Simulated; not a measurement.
# TiS2 monolayer (1T): modes against biaxial strain in the plane of the sheet

Wanted: the shifts of the zone-centre modes of TiS2 monolayer (1T) with strain.

Program: an electronic-structure code. Level of theory: DFT LDA, scalar-relativistic, plane waves, PAW; PAW set soft_1. Results are calculated unless marked as measured.

## 1. The starting structure

The cell holds 3 atoms: 1 Ti and 2 S. Cell: a = 3.370 Å, b = 3.370 Å, c = 29.504 Å, α = 90.0°, β = 90.0°, γ = 120.0°. Vacuum lies along c. The height across the vacuum is the one that the program set for its solve, not the one typed.

## 2. Bringing the structure to rest

Harmonic phonons are second derivatives at a point where the forces vanish, and they are wanted at zero stress, so atoms and cell are relaxed first. The program lengthens the typed cell of 20.0 Å along the normal to 29.5 Å, as its cut-off of the electrostatics needs, and moves no atom.

The input, input.yaml:

```yaml
crystal:
  lattice:
    - [3.37, 0.0, 0.0]
    - [-1.685, 2.91851, 0.0]
    - [0.0, 0.0, 20.0]
  atoms:
    - { symbol: Ti, position: [0.0, 0.0, 0.5] }
    - { symbol: S, position: [0.333333, 0.666667, 0.5713] }
    - { symbol: S, position: [0.666667, 0.333333, 0.4287] }
  periodic: [true, true, false]
kpoints:
  mp_grid: { grid: [15, 15, 1] }
hamiltonian:
  xc: lda
  pseudopotentials: { kind: paw, paw: { folder: soft_1 }, xc_functional: pbe }
scf:
  occupations: { method: gaussian, width: 0.1 }
output:
  forces: true
  stress: true
  eigenvalues: true
  write_density: true
  write_potential: true
  elf: true
  volumetric_format: npy
relax:
  adjacent_minimum: "off"
  f_tol: 0.005
  max_steps: 80
  cell: { stress_2d_tol: 0.02 }
```

Started as:

```sh
$ dft run input.yaml --threads 4 --pin off --max-ram 16384MiB --backend cpu --events-out ev --progress --plain --runs-dir out
```

Numbers of over 12 decimals in the logs are rounded to 6 here.

Output:

```text
Warning: crystal.periodic: the lattice vector that does not repeat stood 0.000° off the slab's normal, 20.000 Å along it as the deck builds it. The run solves the slab on a vector along the normal, 29.504 Å long, with every atom where it was (on the deck's vector they left 17.15 Å outside them, and the widest stretch free of ions among them is 1.43 Å). A fractional position that the run reports is one of the run's ce [...]
Warning: the atoms were moved onto the symmetric positions of the space group found under crystal.symmetry.tolerance 1.0e-5 (fractional; no operation is sought that the atoms, as they stand in a round, miss by more than twice it, and no atom is moved by as much as it), and the run uses the moved positions. Before a round's move an operation carried an atom to 3.37e-6 Å from where it should land, the largest such dist [...]
crystal.periodic: the lattice vector that does not repeat stood 0.000° off the slab's normal, 20.000 Å along it as the deck builds it. The run solves the slab on a vector along the normal, 29.504 Å long, with every atom where it was (on the deck's vector they left 17.15 Å outside them, and the widest stretch free of ions among them is 1.43 Å). A fractional position that the run reports is one of the run's cell, which [...]
Engine: dft, aarch64-unknown-linux-gnu
Pseudopotentials: kind: paw
Pseudopotential: Ti, paw, valence charge 12, recommended cutoff 420 eV (normal), soft_1/Ti.paw
Pseudopotential: S, paw, valence charge 6, recommended cutoff 420 eV (normal), soft_1/S.paw
Functional definition: SPW92
  exchange = slater_x
  correlation = pw_c
Crystal: 3 atoms, lattice volume = 290.183 Å³
Basis set: ecut = 420 eV, 5727 PW (Γ)
Bands: 16, of which v1, the nominal top of the filled ones, is band 12 counted from 1 (11 counted from 0)
Symmetry: 12 space group operations
Space group: P-3m1 (ITA 164), of the structure as read, at distance tolerance 6.6e-5 Å
k-points: 27 of 225
Non-local potential: Ti, projectors of the file, l = 0: 3, l = 1: 2, l = 2: 3, l = 3: 1
Non-local potential: S, projectors of the file, l = 0: 2, l = 1: 2, l = 2: 1
PAW form: soft (Blöchl's): semilocal exchange-correlation on the pseudo side does not see the compensation charge
PAW frozen core: Ti, regenerated for the run's functional, and the local potential with it (the file was generated under x = pbe(κ = 0.804, μ = 0.219515), c = pbe(β = 0.066725))
PAW frozen core: S, regenerated for the run's functional, and the local potential with it (the file was generated under x = pbe(κ = 0.804, μ = 0.219515), c = pbe(β = 0.066725))
PAW one-centre angular grid: Ti, 590 points (default); XC on 64 Gauss nodes
PAW one-centre angular grid: S, 110 points (default); XC on 64 Gauss nodes
Initial density: superposition of atomic densities (neutral atoms: chi_scale 0, normalization atom)
Initial wavefunctions: pseudopotential atomic-orbital guess
Functional: x = slater, c = lda
SCF iter   1: F=—  HF=-4194.229451 eV  |F-HF|=—  |Δ(HF+E_count)|=         —  Δρ=3.04e-2  dr2=3.40e0  ethr=3.10e-3  ⟨swp⟩=16.3  Hψ=4518  notcnv=0
preconditioner: auto → none  [insulator: Δε(μ)=0.737 eV  Ē_g=7.754 eV  σ=0.100 eV  W_gap=1.00  n_scr=16 (ndim 8)  ℏωp=8.7 eV  f_vac=0.762  D(μ)=0.00/eV (n_scr^D=0)  ε∞_Penn≈2.3]
SCF iter   2: F=—  HF=-4194.423650 eV  |F-HF|=—  |Δ(HF+E_count)|=   1.94e-1  Δρ=4.97e-2  dr2=1.30e1  ethr=3.10e-3  ⟨swp⟩=5.1  Hψ=1539  notcnv=0  recentre
preconditioner: auto → LDOS  [metal: Δε(μ)=0.028 eV  Ē_g=6.052 eV  σ=0.100 eV  W_gap=0.16  n_scr=16 (ndim 8)  ℏωp=8.7 eV  f_vac=0.768  D(μ)=2.52/eV (n_scr^D=10)  β→1.0]
SCF iter   3: F=—  HF=-4193.503910 eV  |F-HF|=—  |Δ(HF+E_count)|=   9.20e-1  Δρ=1.60e-2  dr2=9.36e-1  ethr=3.10e-3  ⟨swp⟩=4.7  Hψ=1365  notcnv=0
SCF iter   4: F=—  HF=-4193.288859 eV  |F-HF|=—  |Δ(HF+E_count)|=   2.15e-1  Δρ=2.46e-3  dr2=1.79e-2  ethr=3.10e-3  ⟨swp⟩=3.2  Hψ=940  notcnv=0
SCF iter   5: F=—  HF=-4193.287918 eV  |F-HF|=—  |Δ(HF+E_count)|=   9.41e-4  Δρ=6.47e-4  dr2=8.08e-4  ethr=7.44e-5  ⟨swp⟩=3.3  Hψ=1041  notcnv=0
SCF iter   6: F=—  HF=-4193.287755 eV  |F-HF|=—  |Δ(HF+E_count)|=   1.63e-4  Δρ=1.74e-4  dr2=4.92e-5  ethr=3.37e-6  ⟨swp⟩=3.7  Hψ=1050  notcnv=0
SCF iter   7: F=—  HF=-4193.287693 eV  |F-HF|=—  |Δ(HF+E_count)|=   6.17e-5  Δρ=2.02e-5  dr2=1.94e-6  ethr=2.05e-7  ⟨swp⟩=2.3  Hψ=776  notcnv=0
SCF iter   8: F=—  HF=-4193.287693 eV  |F-HF|=—  |Δ(HF+E_count)|=   1.24e-7  Δρ=8.02e-6  dr2=1.64e-7  ethr=8.06e-9  ⟨swp⟩=3.4  Hψ=877  notcnv=0
iter 9 did not close the SCF: its close was put off until two iterations running show no level that it waits for move by more than its bar (scf_convergence_deferred on its scf_iter line)
SCF iter   9: F=-4193.287693 eV  HF=-4193.287693 eV  |F-HF|=4.91e-11  |Δ(HF+E_count)|=   1.27e-8  Δρ=4.56e-7  dr2=4.63e-10  ethr=4.17e-10  ⟨swp⟩=18.9  Hψ=4906  notcnv=0
SCF iter  10: F=-4193.287693 eV  HF=-4193.287693 eV  |F-HF|=1.82e-12  |Δ(HF+E_count)|=  1.98e-10  Δρ=9.28e-8  dr2=2.75e-11  ethr=1.93e-12  ⟨swp⟩=7.7  Hψ=2841  notcnv=0
SCF 1 converged in 10 iterations: F = -4193.287693 eV  dr2 = 2.75e-11
  greatest PAW one-centre occupation: 0.998 electrons in one spin orbital (limit 2), on the Ti atom at site 0 (counted from 0), in its partial waves of l = 0
relax step   1: F+E_penalty+E_count = -4193.28769292 eV  Δ(F+E_penalty+E_count) = +0.000e0 eV  max|allowed force component| = 4.060e-1 eV/Å  Δτ_max = 0.0000 Å  P = -2.357 N/m  Ω = 290.183 Å³  fix = [c, alpha, beta]  reactions: c -0.000 N/m  (10 SCF iters, dr2 threshold 1.00e-7 eV, accepted)
Crystal: 3 atoms, lattice volume = 284.837 Å³
Basis set: ecut = 420 eV, 5643 PW (Γ)
Initial density: handed on by an earlier stage of this run
Initial wavefunctions: those handed on with the density
iter 1 solved again at ethr=1.07e-4 eV; its pass at ethr=3.10e-3 eV (dr2=2.56e-2 eV) is discarded
SCF iter   1: F=—  HF=-4193.316436 eV  |F-HF|=—  |Δ(HF+E_count)|=         —  Δρ=1.71e-3  dr2=2.82e-2  ethr=1.07e-4  ⟨swp⟩=2.0  Hψ=4349  notcnv=0
preconditioner: auto → LDOS  [insulator: Δε(μ)=0.179 eV  Ē_g=7.067 eV  σ=0.100 eV  W_gap=0.70  n_scr=16 (ndim 8)  ℏωp=8.8 eV  f_vac=0.771  D(μ)=0.42/eV (n_scr^D=4)  ε∞_Penn≈2.6  β→1.0]
SCF iter   2: F=—  HF=-4193.333097 eV  |F-HF|=—  |Δ(HF+E_count)|=   1.67e-2  Δρ=4.30e-3  dr2=1.55e-1  ethr=1.07e-4  ⟨swp⟩=3.6  Hψ=1000  notcnv=0  recentre
SCF iter   3: F=—  HF=-4193.312370 eV  |F-HF|=—  |Δ(HF+E_count)|=   2.07e-2  Δρ=4.63e-4  dr2=1.50e-3  ethr=1.07e-4  ⟨swp⟩=3.1  Hψ=906  notcnv=0
SCF iter   4: F=—  HF=-4193.312453 eV  |F-HF|=—  |Δ(HF+E_count)|=   8.30e-5  Δρ=1.12e-4  dr2=3.09e-5  ethr=6.25e-6  ⟨swp⟩=2.8  Hψ=941  notcnv=0
SCF iter   5: F=—  HF=-4193.312362 eV  |F-HF|=—  |Δ(HF+E_count)|=   9.13e-5  Δρ=5.04e-5  dr2=6.11e-6  ethr=1.29e-7  ⟨swp⟩=2.8  Hψ=773  notcnv=0
SCF iter   6: F=—  HF=-4193.312362 eV  |F-HF|=—  |Δ(HF+E_count)|=   4.57e-7  Δρ=8.25e-6  dr2=7.75e-7  ethr=2.54e-8  ⟨swp⟩=3.5  Hψ=889  notcnv=0
SCF iter   7: F=-4193.312362 eV  HF=-4193.312362 eV  |F-HF|=1.09e-7  |Δ(HF+E_count)|=   8.76e-8  Δρ=4.52e-6  dr2=1.19e-7  ethr=1.25e-9  ⟨swp⟩=19.3  Hψ=4953  notcnv=0
SCF 2 converged in 7 iterations: F = -4193.312362 eV  dr2 = 1.19e-7
relax step   2: F+E_penalty+E_count = -4193.31236205 eV  Δ(F+E_penalty+E_count) = -2.467e-2 eV  max|allowed force component| = 7.816e-4 eV/Å  Δτ_max = 0.0190 Å  P = -0.533 N/m  Ω = 284.837 Å³  energy of the carried Pulay correction = +2.669e-4 eV  fix = [c, alpha, beta]  reactions: c -0.000 N/m  (7 SCF iters, dr2 threshold 3.00e-7 eV, accepted)
Crystal: 3 atoms, lattice volume = 281.466 Å³
Basis set: ecut = 420 eV, 5583 PW (Γ)
iter 1 solved again at ethr=5.72e-6 eV; its pass at ethr=3.10e-3 eV (dr2=1.37e-3 eV) is discarded
SCF iter   1: F=—  HF=-4193.314591 eV  |F-HF|=—  |Δ(HF+E_count)|=         —  Δρ=4.24e-4  dr2=1.58e-3  ethr=5.72e-6  ⟨swp⟩=3.3  Hψ=4508  notcnv=0
preconditioner: auto → LDOS  [insulator: Δε(μ)=0.125 eV  Ē_g=7.142 eV  σ=0.100 eV  W_gap=0.58  n_scr=16 (ndim 8)  ℏωp=8.9 eV  f_vac=0.771  D(μ)=0.53/eV (n_scr^D=4)  ε∞_Penn≈2.5  β→1.0]
SCF iter   2: F=—  HF=-4193.315073 eV  |F-HF|=—  |Δ(HF+E_count)|=   4.83e-4  Δρ=7.04e-4  dr2=5.26e-3  ethr=5.72e-6  ⟨swp⟩=3.7  Hψ=841  notcnv=0  recentre
SCF iter   3: F=—  HF=-4193.314338 eV  |F-HF|=—  |Δ(HF+E_count)|=   7.35e-4  Δρ=1.78e-4  dr2=2.31e-4  ethr=5.72e-6  ⟨swp⟩=3.1  Hψ=741  notcnv=0
SCF iter   4: F=—  HF=-4193.314222 eV  |F-HF|=—  |Δ(HF+E_count)|=   1.16e-4  Δρ=4.98e-5  dr2=7.94e-6  ethr=9.61e-7  ⟨swp⟩=2.6  Hψ=675  notcnv=0
iter 5 did not close the SCF: its close was put off until two iterations running show no level that it waits for move by more than its bar (scf_convergence_deferred on its scf_iter line)
SCF iter   5: F=-4193.314221 eV  HF=-4193.314221 eV  |F-HF|=3.46e-8  |Δ(HF+E_count)|=   1.56e-6  Δρ=1.13e-5  dr2=2.18e-7  ethr=1.25e-9  ⟨swp⟩=18.7  Hψ=5626  notcnv=0
SCF iter   6: F=-4193.314221 eV  HF=-4193.314221 eV  |F-HF|=4.82e-8  |Δ(HF+E_count)|=   4.64e-8  Δρ=5.06e-6  dr2=6.69e-8  ethr=9.08e-10  ⟨swp⟩=12.0  Hψ=4102  notcnv=0
SCF 3 converged in 6 iterations: F = -4193.314221 eV  dr2 = 6.69e-8
relax step   3: F+E_penalty+E_count = -4193.31422064 eV  Δ(F+E_penalty+E_count) = -1.859e-3 eV  max|allowed force component| = 3.577e-3 eV/Å  Δτ_max = 0.0088 Å  P = +0.048 N/m  Ω = 281.466 Å³  energy of the carried Pulay correction = +4.378e-4 eV  fix = [c, alpha, beta]  reactions: c +0.000 N/m  (6 SCF iters, dr2 threshold 3.00e-7 eV, accepted)
[...]
relax step   4: F+E_penalty+E_count = -4193.31422518 eV  Δ(F+E_penalty+E_count) = -4.543e-6 eV  max|allowed force component| = 1.418e-4 eV/Å  Δτ_max = 0.0011 Å  P = +0.001 N/m  Ω = 281.790 Å³  energy of the carried Pulay correction = +4.212e-4 eV  fix = [c, alpha, beta]  reactions: c +0.000 N/m  (5 SCF iters, dr2 threshold 3.55e-9 eV, accepted)
Initial wavefunctions: pseudopotential atomic-orbital guess (no wavefunctions were taken with the density)
iter 1 solved again at ethr=1.80e-7 eV; its pass at ethr=3.10e-3 eV (dr2=4.33e-5 eV) is discarded
SCF iter   1: F=—  HF=-4193.313904 eV  |F-HF|=—  |Δ(HF+E_count)|=         —  Δρ=1.75e-5  dr2=9.62e-8  ethr=1.80e-7  ⟨swp⟩=6.4  Hψ=6401  notcnv=0
preconditioner: auto → LDOS  [insulator: Δε(μ)=0.133 eV  Ē_g=7.144 eV  σ=0.100 eV  W_gap=0.60  n_scr=16 (ndim 8)  ℏωp=8.8 eV  f_vac=0.771  D(μ)=0.51/eV (n_scr^D=4)  ε∞_Penn≈2.5  β→1.0]
SCF iter   2: F=—  HF=-4193.313814 eV  |F-HF|=—  |Δ(HF+E_count)|=   9.04e-5  Δρ=3.25e-6  dr2=4.27e-8  ethr=4.01e-10  ⟨swp⟩=4.3  Hψ=1193  notcnv=0
SCF iter   3: F=—  HF=-4193.313814 eV  |F-HF|=—  |Δ(HF+E_count)|=   6.23e-9  Δρ=2.55e-6  dr2=2.34e-8  ethr=1.78e-10  ⟨swp⟩=3.6  Hψ=1045  notcnv=0
SCF iter   4: F=—  HF=-4193.313814 eV  |F-HF|=—  |Δ(HF+E_count)|=   5.24e-9  Δρ=9.14e-7  dr2=3.91e-9  ethr=9.76e-11  ⟨swp⟩=2.9  Hψ=698  notcnv=0
SCF iter   5: F=—  HF=-4193.313814 eV  |F-HF|=—  |Δ(HF+E_count)|=   1.22e-9  Δρ=2.20e-7  dr2=1.96e-10  ethr=1.63e-11  ⟨swp⟩=3.6  Hψ=953  notcnv=0
SCF iter   6: F=—  HF=-4193.313814 eV  |F-HF|=—  |Δ(HF+E_count)|=  7.09e-11  Δρ=4.43e-8  dr2=6.86e-12  ethr=1.00e-12  ⟨swp⟩=3.7  Hψ=912  notcnv=0
SCF iter   7: F=-4193.313814 eV  HF=-4193.313814 eV  |F-HF|=1.73e-11  |Δ(HF+E_count)|=  1.46e-11  Δρ=5.48e-9  dr2=1.14e-13  ethr=1.00e-12  ⟨swp⟩=13.1  Hψ=3112  notcnv=0
SCF 5 converged in 7 iterations: F = -4193.313814 eV  dr2 = 1.14e-13
relax step   5: F+E_penalty+E_count = -4193.31381371 eV  Δ(F+E_penalty+E_count) = +4.115e-4 eV  max|allowed force component| = 8.914e-5 eV/Å  Δτ_max = 0.0000 Å  P = +0.000 N/m  Ω = 281.790 Å³  fix = [c, alpha, beta]  reactions: c +0.000 N/m  stress off target by 3.15e-4 N/m on what of the cell is left free  SCF on the basis re-selected at this cell (its energy is not comparable with the rows above)  (7 SCF iters)
basis re-selected at this cell: Δ(F+E_penalty+E_count) = +4.115e-4 eV, ΔP = -0.000 N/m vs the last step (what re-selecting the basis moved, of the pressure what is left beyond the Pulay correction that the steps carried, after the strain that the cell walked since its last selection, with what the two solves' SCF thresholds leave and, on support functions, any second-order correction that the steps lacked; it is no m [...]
WARN: The output density's exchange-correlation potential varies sharply where the density is thin. Do not read a vacuum level from v_tot or v_xc, or from such a field of the output density. On a cell that repeats whose density bears no net charge and no dipole along the vacuum's axis use v_es (v_loc + v_h of the components); under efield.dipole_correction with no amplitude use v_es + v_field, which holds any externa [...]
SCF converged after 7 iterations
Free energy (F): -4193.313814 eV
Harris-Foulkes:  -4193.313814 eV  (|F-HF|=1.73e-11)
Internal energy: -4193.311259 eV  (E = F + TS)
E sigma→0 (E₀):  -4193.312536 eV
Entropy (-TS):   -0.002555 eV (-0.852 meV/atom)
Fermi energy:    -5.959725 eV
--- Per-component energies (eV) ---
  E_band       = -540.703087
  E_kinetic    = 492.975862
  E_local      = -34457.342499  (includes V_loc(G=0)·N_el)
  E_nonlocal   = 135.014586
  E_hartree    = 16897.044015
  E_xc         = -292.281270
  E_vxc        = -311.875290  (∫ρ·V_xc dr)
  E_paw        = -2146.626746  (= ΣΔE_a)
  E_vpaw       = -193.563732  (= ΣTr[D̂ρ^β])
  E_aug_tail   = -0.000077  (compensation charges beyond the density's cutoff)
  E_ewald      = 15177.272524
  E_core_change = 0.632346  (= ΣΔE_core)
  E_smearing   = -0.002555  (= −TS)
  E_closure    = 0.000000  (closes the sum)
  Σ components = -4193.313814   (vs F -4193.313814, Δ=0.00e0)
--- Forces (eV/Å), atoms counted from 1 ---
  atom   1  Ti     0.00000000     0.00000000     0.00000000
  atom   2  S      0.00000000     0.00000000    -0.00008914
  atom   3  S     -0.00000000    -0.00000000     0.00008914
  max |Σ_I F_I| component: 1.85e-17 eV/Å
--- 2D stress c σ (N/m, compression-positive) ---
        0.000315       0.000000      -0.000000
        0.000000       0.000315       0.000000
       -0.000000       0.000000       0.000000
  P = ½ c Tr σ = 0.0003 N/m
--- Band table (eV; the first three rows and the last of 27) ---
  k-point 0: bands = [... 8 lower, -8.6705, -7.4644, -5.6743, -5.6743, -5.4228, -5.4228, -4.8465, -1.9609]
  k-point 1: bands = [... 8 lower, -8.6489, -7.2841, -6.2754, -6.0594, -5.2350, -5.0483, -4.7006, -2.1948]
  k-point 2: bands = [... 8 lower, -8.5941, -7.2129, -6.9970, -6.5044, -5.2687, -4.6431, -4.4290, -2.6179]
  k-point 26: bands = [... 8 lower, -10.1153, -8.6836, -8.3777, -8.3777, -4.6220, -4.1498, -4.1498, -2.4061]
--- Relaxed structure (4 steps of the walk, 4 accepted, 1 SCFs on fresh bases) ---
  F+E_penalty+E_count = -4193.31381371 eV   max|allowed force component| = 8.914e-5 eV/Å   (the final SCF, on the basis selected at the relaxed cell)
  cell:  # Å, volume = 281.7904 Å³
    - [3.320911, 0.0, 0]
    - [-1.660456, 2.875994, 0]
    - [0, 0, 29.504]
  atoms:
    - { symbol: Ti, position: [0, 0, 0.338937] }
    - { symbol: S, position: [0.333333, 0.666667, 0.386889] }
    - { symbol: S, position: [0.666667, 0.333333, 0.290985] }
```

It took 15 s on 4 threads of Arm Neoverse V1, shared host; peak memory 0.57 GiB; 58 s of CPU time.

Relaxation path:

```tsv
step	energy less that of the first step (eV)	largest force component (eV/Å)	volume (Å³)
1	0.0000	0.4060	290.18
2	-0.0247	0.0008	284.84
3	-0.0265	0.0036	281.47
4	-0.0265	0.0001	281.79
5*	-0.0261	0.0001	281.79
```

Relaxation steps marked * repeat the geometry before them on a plane-wave basis chosen anew for their cell, so energy and pressure can jump there.

The run keeps the 12 symmetry operations that it works with, so distortions that break them were not tested.

```tsv
cell as run	before	after	change
a (Å)	3.370	3.321	-1.5 %
b (Å)	3.370	3.321	-1.5 %
```

The atoms that moved most (Å, along periodic axes as changes of fractional coordinates times the final cell, across vacuum about the mean position):

```tsv
atom	dx	dy	dz	length
S2	0.000	0.000	-0.011	0.011
S3	0.000	0.000	0.011	0.011
```

The relaxed structure:

```cif
data_structure
_symmetry_space_group_name_H-M 'P 1'
_symmetry_Int_Tables_number 1
_cell_length_a 3.3209
_cell_length_b 3.3209
_cell_length_c 29.5040
_cell_angle_alpha 90.000
_cell_angle_beta 90.000
_cell_angle_gamma 120.000
_cell_volume 281.79
loop_
_atom_site_label
_atom_site_type_symbol
_atom_site_fract_x
_atom_site_fract_y
_atom_site_fract_z
_atom_site_occupancy
Ti1 Ti 0.00000 0.00000 0.33894 1
S2 S 0.33333 0.66667 0.38689 1
S3 S 0.66667 0.33333 0.29099 1
```

Numbers from this step:

| Property | Result |
| --- | --- |
| gap on the k-mesh | 0 eV |
| area per atom | 3.184 Å² |

ELF in the ac plane at fractional y = 0.000, with atoms of Ti within 0.2 Å of it. It is the smooth field of the valence electrons, not physical close to the nuclei.

Ten even steps from '_' (0.00) to '@' (0.79), each cell a mean:
```
__________________________________
__________________________________
__________________________________
__________________________________
__________________________________
__________________________________
__________________________________
__________________________________
__________________________________
__________________________________
__________________________________
__________________________________
__________________________________
________..::--==++++==--::..______
__....--++%%@@@@@@@@@@@@%%++--....
**####**--::--==++++==--::--**####
======--==++##%%%%%%%%##++==--====
____..::==**##%%@@@@%%##**==::..__
____________....::::....__________
__________________________________
__________________________________
__________________________________
__________________________________
__________________________________
```
Columns run along a (3.3 Å), rows up along c (29.5 Å). Atoms in or near the plane, at fractional coordinates: Ti at (0.00, 0.34).

Valence density in the ac plane at fractional y = 0.000, with atoms of Ti within 0.2 Å of it. It is the smooth field of the valence electrons, not physical close to the nuclei.

Ten steps, logarithmic in the rise over the least value, from '0' (0.00 × 1e0 e/Å³) to '9' (7.05 × 1e0 e/Å³), each cell a mean:
```
00000000000000000
00000000000000000
00000000000000000
00000000000000000
00000000000000000
00000000000000000
00000000000000000
00000000000000000
00000000000000000
00000000000000000
00000000000000000
00000000000000000
00000000000000000
00000011111100000
22222334444332222
99875333333335789
77654334444334567
11112223333222111
00000000000000000
00000000000000000
00000000000000000
00000000000000000
00000000000000000
00000000000000000
```
Columns run along a (3.3 Å), rows up along c (29.5 Å). Atoms in or near the plane, at fractional coordinates: Ti at (0.00, 0.34).

(Continued in part 2 of 3.)

[Logs are printed without paths, hosts, clocks, repeated set-up lines and the standing remarks that a program may print on its own settings, such as how far it seeks lower states.]

[Hosts, paths, dates, database ids (printed as entryN), source tags and the programs' standing remarks are cut or masked in the printed files.]
